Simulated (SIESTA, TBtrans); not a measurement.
# Green-function transport: pyrimidinedithiolate between adatoms on two Au(111) faces, 3 x 3 cell, part 3 of 3

Aim: how much does the transmission of pyrimidinedithiolate between adatoms on two Au(111) faces, 3 x 3 cell hang on the level of theory, and what does each level cost? The current runs along the third cell vector; the first and last atoms are layers of the leads.

SIESTA 5.4.2 and TBtrans 5.4.2; PBE, numerical atomic orbitals (DZP), PseudoDojo norm-conserving files converted to PSML; other levels are named step by step (the session's first sound run).

So far, conductance (G₀): step 4 (transmission at zero bias, case PBE, DZP) 0.437. Also open channels of the lead: step 4 7.68.

**5. Self-consistent junction, 0 V, case basis SZP**

This step: PBE, numerical atomic orbitals (SZP), PseudoDojo norm-conserving files converted to PSML; periodic run of the junction (SIESTA 5.4.2).

Changed here: basis SZP. A smaller basis is cheaper as a rule and a larger one more complete; the conductance shows what that is worth. The electrode was run again at this level first.

DEV.fdf reads:

```
SystemLabel DEV
NumberOfAtoms 84
NumberOfSpecies 5
%block ChemicalSpeciesLabel
  1 79 Au
  2 16 S
  3 6 C
  4 7 N
  5 1 H
%endblock ChemicalSpeciesLabel
LatticeConstant 1.0 Ang
%block LatticeVectors
  8.845906 0.000000 0.000000
  4.422953 7.660779 0.000000
  0.000000 0.000000 30.360947
%endblock LatticeVectors
AtomicCoordinatesFormat Ang
%block AtomicCoordinatesAndAtomicSpecies
  0.000000 0.000000 1.203775 1
  1.474318 2.553593 1.203775 1
  2.948635 5.107186 1.203775 1
  2.948635 0.000000 1.203775 1
  4.422953 2.553593 1.203775 1
  5.897271 5.107186 1.203775 1
  5.897271 0.000000 1.203775 1
  7.371588 2.553593 1.203775 1
  8.845906 5.107186 1.203775 1
  1.474318 0.851198 3.611326 1
  2.948635 3.404791 3.611326 1
  4.422953 5.958384 3.611326 1
  4.422953 0.851198 3.611326 1
  5.897271 3.404791 3.611326 1
  7.371588 5.958384 3.611326 1
  7.371588 0.851198 3.611326 1
  8.845906 3.404791 3.611326 1
  10.320223 5.958384 3.611326 1
  2.948635 1.702395 6.018877 1
  4.422953 4.255988 6.018877 1
  5.897271 6.809581 6.018877 1
  5.897271 1.702395 6.018877 1
  7.371588 4.255988 6.018877 1
  8.845906 6.809581 6.018877 1
  8.845906 1.702395 6.018877 1
  10.320223 4.255988 6.018877 1
  11.794541 6.809581 6.018877 1
  4.422953 2.553593 8.185672 1
  2.747727 1.780466 9.641091 2
  2.707082 1.992483 11.393011 3
  3.735755 2.654056 11.949625 4
  1.662154 1.486521 12.065986 4
  3.686873 2.806054 13.292015 3
  1.669933 1.669347 13.405047 3
  4.526950 3.353315 13.711500 5
  0.809129 1.252481 13.921974 5
  2.671152 2.323963 14.092011 3
  2.629137 2.542703 15.842127 2
  4.422953 2.553593 17.360173 1
  1.474318 0.851198 19.526969 1
  2.948635 3.404791 19.526969 1
  4.422953 5.958384 19.526969 1
  4.422953 0.851198 19.526969 1
  5.897271 3.404791 19.526969 1
  7.371588 5.958384 19.526969 1
  7.371588 0.851198 19.526969 1
  8.845906 3.404791 19.526969 1
  10.320223 5.958384 19.526969 1
  2.948635 1.702395 21.934520 1
  4.422953 4.255988 21.934520 1
  5.897271 6.809581 21.934520 1
  5.897271 1.702395 21.934520 1
  7.371588 4.255988 21.934520 1
  8.845906 6.809581 21.934520 1
  8.845906 1.702395 21.934520 1
  10.320223 4.255988 21.934520 1
  11.794541 6.809581 21.934520 1
  0.000000 0.000000 24.342070 1
  1.474318 2.553593 24.342070 1
  2.948635 5.107186 24.342070 1
  2.948635 0.000000 24.342070 1
  4.422953 2.553593 24.342070 1
  5.897271 5.107186 24.342070 1
  5.897271 0.000000 24.342070 1
  7.371588 2.553593 24.342070 1
  8.845906 5.107186 24.342070 1
  1.474318 0.851198 26.749621 1
  2.948635 3.404791 26.749621 1
  4.422953 5.958384 26.749621 1
  4.422953 0.851198 26.749621 1
  5.897271 3.404791 26.749621 1
  7.371588 5.958384 26.749621 1
  7.371588 0.851198 26.749621 1
  8.845906 3.404791 26.749621 1
  10.320223 5.958384 26.749621 1
  2.948635 1.702395 29.157171 1
  4.422953 4.255988 29.157171 1
  5.897271 6.809581 29.157171 1
  5.897271 1.702395 29.157171 1
  7.371588 4.255988 29.157171 1
  8.845906 6.809581 29.157171 1
  8.845906 1.702395 29.157171 1
  10.320223 4.255988 29.157171 1
  11.794541 6.809581 29.157171 1
%endblock AtomicCoordinatesAndAtomicSpecies
XC.Functional GGA
XC.Authors PBE
PAO.BasisSize SZP
PAO.EnergyShift 0.01 Ry
PAO.SplitNorm 0.15
Mesh.Cutoff 300 Ry
ElectronicTemperature 300 K
Spin non-polarized
MaxSCFIterations 200
SCF.MustConverge true
SCF.DM.Tolerance 0.0001
SCF.H.Tolerance 0.001 eV
SCF.Mixer.Method Pulay
SCF.Mixer.Weight 0.05
SCF.Mixer.History 10
WriteMullikenPop 1
%block kgrid.MonkhorstPack
  4 0 0 0.0
  0 4 0 0.0
  0 0 2 0.0
%endblock kgrid.MonkhorstPack
%block TS.Elecs
  Left
  Right
%endblock TS.Elecs
%block TS.Elec.Left
  HS ELEC.TSHS
  chemical-potential Left
  semi-inf-direction -A3
  electrode-position 1
  bulk false
  Eta 0.0001 eV
  Out-of-core true
  tbt.Out-of-core false
%endblock TS.Elec.Left
%block TS.Elec.Right
  HS ELEC.TSHS
  chemical-potential Right
  semi-inf-direction +A3
  electrode-position end -1
  bulk false
  Eta 0.0001 eV
  Out-of-core true
  tbt.Out-of-core false
%endblock TS.Elec.Right
%block TS.ChemPots
  Left
  Right
%endblock TS.ChemPots
%block TS.ChemPot.Left
  mu V/2
  contour.eq
    begin
      C-Left
      T-Left
    end
%endblock TS.ChemPot.Left
%block TS.Contour.C-Left
  part circle
  from -130.0 eV + V/2 to -10 kT + V/2
  points 40
  method g-legendre
%endblock TS.Contour.C-Left
%block TS.Contour.T-Left
  part tail
  from prev to inf
  points 10
  method g-fermi
%endblock TS.Contour.T-Left
%block TS.ChemPot.Right
  mu -V/2
  contour.eq
    begin
      C-Right
      T-Right
    end
%endblock TS.ChemPot.Right
%block TS.Contour.C-Right
  part circle
  from -130.0 eV - V/2 to -10 kT - V/2
  points 40
  method g-legendre
%endblock TS.Contour.C-Right
%block TS.Contour.T-Right
  part tail
  from prev to inf
  points 10
  method g-fermi
%endblock TS.Contour.T-Right
TS.Elecs.Neglect.Principal true
TS.Contours.Eq.Pole 2.5 eV
%block TS.Contours.nEq
  neq
%endblock TS.Contours.nEq
%block TS.Contour.nEq.neq
  part line
  from -|V|/2 - 5 kT to |V|/2 + 5 kT
  delta 0.02 eV
  method mid-rule
%endblock TS.Contour.nEq.neq
SaveElectrostaticPotential true
DM.UseSaveDM true
SolutionMethod diagon
TS.HS.Save true
```

The run is started by

```sh
$ OMP_NUM_THREADS=1 mpirun -n 4 siesta DEV.fdf > szp.scf0.out
```

What it wrote:

```text
[...]
initatomlists: Number of atoms, orbitals, and projectors:     84  1042  1944
siesta: k-grid: Number of k-points = 23
Attempting to read DM from file... Failed...
InitMesh: MESH = 80 x 80 x 320 = 2048000
[...]
iscf     Eharris(eV)        E_KS(eV)     FreeEng(eV)     dDmax    Ef(eV) dHmax(eV)
[...]
scf:   23  -300120.815471  -300120.815471  -300120.882390  0.000260 -2.746926  0.003473
   scf:   24  -300120.815473  -300120.815472  -300120.882394  0.000064 -2.747024  0.003605
   scf:   25  -300120.815471  -300120.815472  -300120.882398  0.000084 -2.747161  0.002256
   scf:   26  -300120.815471  -300120.815472  -300120.882399  0.000084 -2.747274  0.000554
[...]
SCF Convergence by DM+H criterion
max |DM_out - DM_in|         :     0.0000838759
max |H_out - H_in|      (eV) :     0.0005537306
SCF cycle converged after 26 iterations
siesta:         Total = -300120.815472
siesta:         Fermi =      -2.747274
dhscf: Vacuum level (max, mean) =    2.847410    2.339959 eV
Job completed
```

Run time: 16 min. Hardware: 4 MPI ranks of Arm Neoverse V1, shared host; peak memory 1.4 GiB.

Numbers from this step:

```yaml
free_energy: -300120.8824 eV
fermi_energy: -2.747 eV
orbitals: 1042
```

The largest force on an atom between the electrode layers is 3.2 eV/Å, so this geometry lies far from its minimum at this level.

**6. Transmission at zero bias, case basis SZP**

This step: PBE, numerical atomic orbitals (SZP), PseudoDojo norm-conserving files converted to PSML; Hamiltonian of the periodic cell between leads' self-energies (TBtrans 5.4.2).

TBT.fdf reads:

```
TS.Voltage 0 eV
TBT.HS DEV.TSHS
%block TBT.k
  4 0 0 0.0
  0 4 0 0.0
  0 0 1 0.0
%endblock TBT.k
%block TBT.Contour.line
  from -1.02 eV to 1.02 eV
  delta 0.04 eV
  method mid-rule
%endblock TBT.Contour.line
TBT.T.Bulk true
TBT.DOS.Gf true
TBT.T.Eig 3
TBT.Elecs.Eta 0.0001 eV
%include DEV.fdf
```

The run is started by

```sh
$ OMP_NUM_THREADS=1 mpirun -n 4 tbtrans TBT.fdf > szp.tbt0.out
```

What it wrote:

```text
[set-up: chosen lines alone; mixer, timer, moment and ruler lines and repeats of a warning are left out throughout]
                           *  WELCOME TO TBtrans  *
reinit: Reading from file TBT.fdf
reinit: System Label: DEV
tbt: Number of transport k-points = 10
tbt: Electronic temperature (reference)             =  300.0000 K
tbt: No applied bias
tbt:           >> Electrodes <<
tbt: >> Left
tbt:   Chemical shift                               =    0.000000 eV
tbt:   Electronic temperature                       =  300.000000 K
[...]
tbt:   Electronic temperature                       =  300.000000 K
tbt:   Electrode self-energy imaginary Eta          =  0.1000E-03 eV
ts:              >> TBtrans contour <<
 Left principal cell is perfect!
 Right principal cell is perfect!
Region (30): [A]-device
  [ 28 -- 57 ]
  [ 1 -- 27 ]
  [ 28 -- 32 ]
  [ 58 -- 84 ]
  [ 40 -- 57 ]
Region (3): [TRI] device region
tbt: [memory] sum of electrode and sparse: 28.138 MB
tbt: Estimated file size of DEV.TBT.nc: 2.050 MB
[...]
Currents (ensure entire Fermi function window):
Left -> Right, V [V] / I [A]:  0.00000     V /  0.00000     A
Left -> Right, V [V] / P [W]:  0.00000     V /  0.00000     W
```

The job ended after 10 min (4 MPI ranks; peak memory 0.4 GiB).

Numbers from this step:

| Item | Value |
| --- | --- |
| transmission at the Fermi level | 0.2631 |
| conductance | 0.2933 G₀ |
| thermopower | 65.91 μV/K |

One spin. Transmission against energy, zero at the Fermi level:

| energy (eV) | transmission |
| --- | --- |
| -1.000 | 1.12 |
| -0.960 | 0.942 |
| -0.880 | 0.804 |
| -0.840 | 0.824 |
| -0.800 | 0.892 |
| -0.720 | 1.07 |
| -0.680 | 1.02 |
| -0.640 | 0.820 |
| -0.560 | 0.434 |
| -0.520 | 0.329 |
| -0.440 | 0.250 |
| -0.400 | 0.254 |
| -0.360 | 0.286 |
| -0.280 | 0.484 |
| -0.240 | 0.676 |
| -0.200 | 0.885 |
| -0.160 | 0.954 |
| -0.120 | 0.802 |
| -0.080 | 0.575 |
| -0.040 | 0.388 |
| 0.000 | 0.263 |
| 0.040 | 0.186 |
| 0.080 | 0.137 |
| 0.120 | 0.105 |
| 0.200 | 0.0731 |
| 0.240 | 0.0689 |
| 0.280 | 0.0704 |
| 0.360 | 0.0663 |
| 0.400 | 0.0455 |
| 0.440 | 0.0310 |
| 0.520 | 0.0199 |
| 0.560 | 0.0175 |
| 0.640 | 0.0145 |
| 0.680 | 0.0135 |
| 0.720 | 0.0127 |
| 0.800 | 0.0115 |
| 0.840 | 0.0110 |
| 0.880 | 0.0106 |
| 0.960 | 0.0100 |
| 1.000 | 0.00986 |

The conductance is 0.293 G0, 33 % under that of the case PBE, DZP. That is a thermal mean; T at the Fermi level itself gives 0.263 G0. The largest eigenchannels at the Fermi level pass 0.25 and 0.011 (means over the transverse mesh). The thermopower is positive, since T(E) falls through the Fermi level.

**7. Levels compared**

This step: transmission of one junction over levels of basis, functional and code, with cost (SIESTA post-processed).

The levels are set side by side. They share one geometry, unless a row names other leads, so they differ by the settings that each row names.

Times from shared hosts. Ladder, by row:

| level | program | T at E_F, sum over listed spins | conductance (G0) | r.m.s. of T(E) from the first row | core-minutes, all zero-bias steps |
| --- | --- | --- | --- | --- | --- |
| PBE, DZP | TBtrans | 0.4053 | 0.4372 | 0 | 314.6 |
| basis SZP | TBtrans | 0.2631 | 0.2933 | 0.2296 | 107.7 |

1e-10 stands for smaller values and for energies where a level's lead has no channel. The transmission by energy, zero at the Fermi level:

| energy (eV) | PBE, DZP | basis SZP |
| --- | --- | --- |
| -1.000 | 1.16 | 1.12 |
| -0.920 | 0.589 | 0.839 |
| -0.800 | 0.397 | 0.892 |
| -0.720 | 0.471 | 1.07 |
| -0.600 | 0.974 | 0.600 |
| -0.560 | 1.06 | 0.434 |
| -0.520 | 0.854 | 0.329 |
| -0.440 | 0.422 | 0.250 |
| -0.320 | 0.332 | 0.358 |
| -0.240 | 0.513 | 0.676 |
| -0.160 | 0.880 | 0.954 |
| -0.120 | 0.960 | 0.802 |
| -0.040 | 0.601 | 0.388 |
| 0.000 | 0.405 | 0.263 |
| 0.040 | 0.275 | 0.186 |
| 0.160 | 0.110 | 0.0822 |
| 0.240 | 0.0729 | 0.0689 |
| 0.320 | 0.0781 | 0.0743 |
| 0.440 | 0.0383 | 0.0310 |
| 0.520 | 0.0220 | 0.0199 |
| 0.600 | 0.0169 | 0.0158 |
| 0.720 | 0.0130 | 0.0127 |
| 0.800 | 0.0115 | 0.0115 |
| 0.920 | 0.00992 | 0.0103 |
| 1.000 | 0.00924 | 0.00986 |

**8. Summary of results**

| Property | Result |
| --- | --- |
| conductance, PBE, DZP | 0.437 G₀ |
| conductance, basis SZP | 0.293 G₀ |

The conductance is 0.437 G0 by PBE, DZP and spans 0.293 (basis SZP) to 0.437 G0 (PBE, DZP) over the 2 levels of the ladder counted here; side tests aren't counted. So the choice matters moderately. Among rungs that give a conductance the cost spans 108 to 315 core-minutes on shared hosts, where costs within about 30 % count as alike and the number of cycles enters too; no other level comes within 10 % of the conductance by PBE, DZP. The geometry stands as built, unrelaxed; at zero bias the first case bears forces up to 2.6 eV/Å on atoms away from the electrode layers. Semilocal functionals misplace molecular levels, as a rule towards the Fermi level. The lower face lies in the electrode layer itself, so the junction's own Hamiltonian is kept there and the leads enter by their self-energies alone. The transverse mesh and the energy step were not refined, so the conductance is not shown to be converged. Spin-orbit coupling is left out. Of the session's 7 records, 1 is not shown: repeated electrode runs and relaxations, cycles of the same form as earlier ones, some side tests of settings, or summaries that rest on unsound runs.

[Logs are printed without paths, hosts, clocks, repeated set-up lines and the standing remarks that a program may print on its own settings, such as how far it seeks lower states.]

[Hosts, paths, dates, database ids (printed as entryN), source tags and the programs' standing remarks are cut or masked in the printed files.]

[The hand estimate by Mott's formula is printed only where it lies within 25 % of the full integral.]
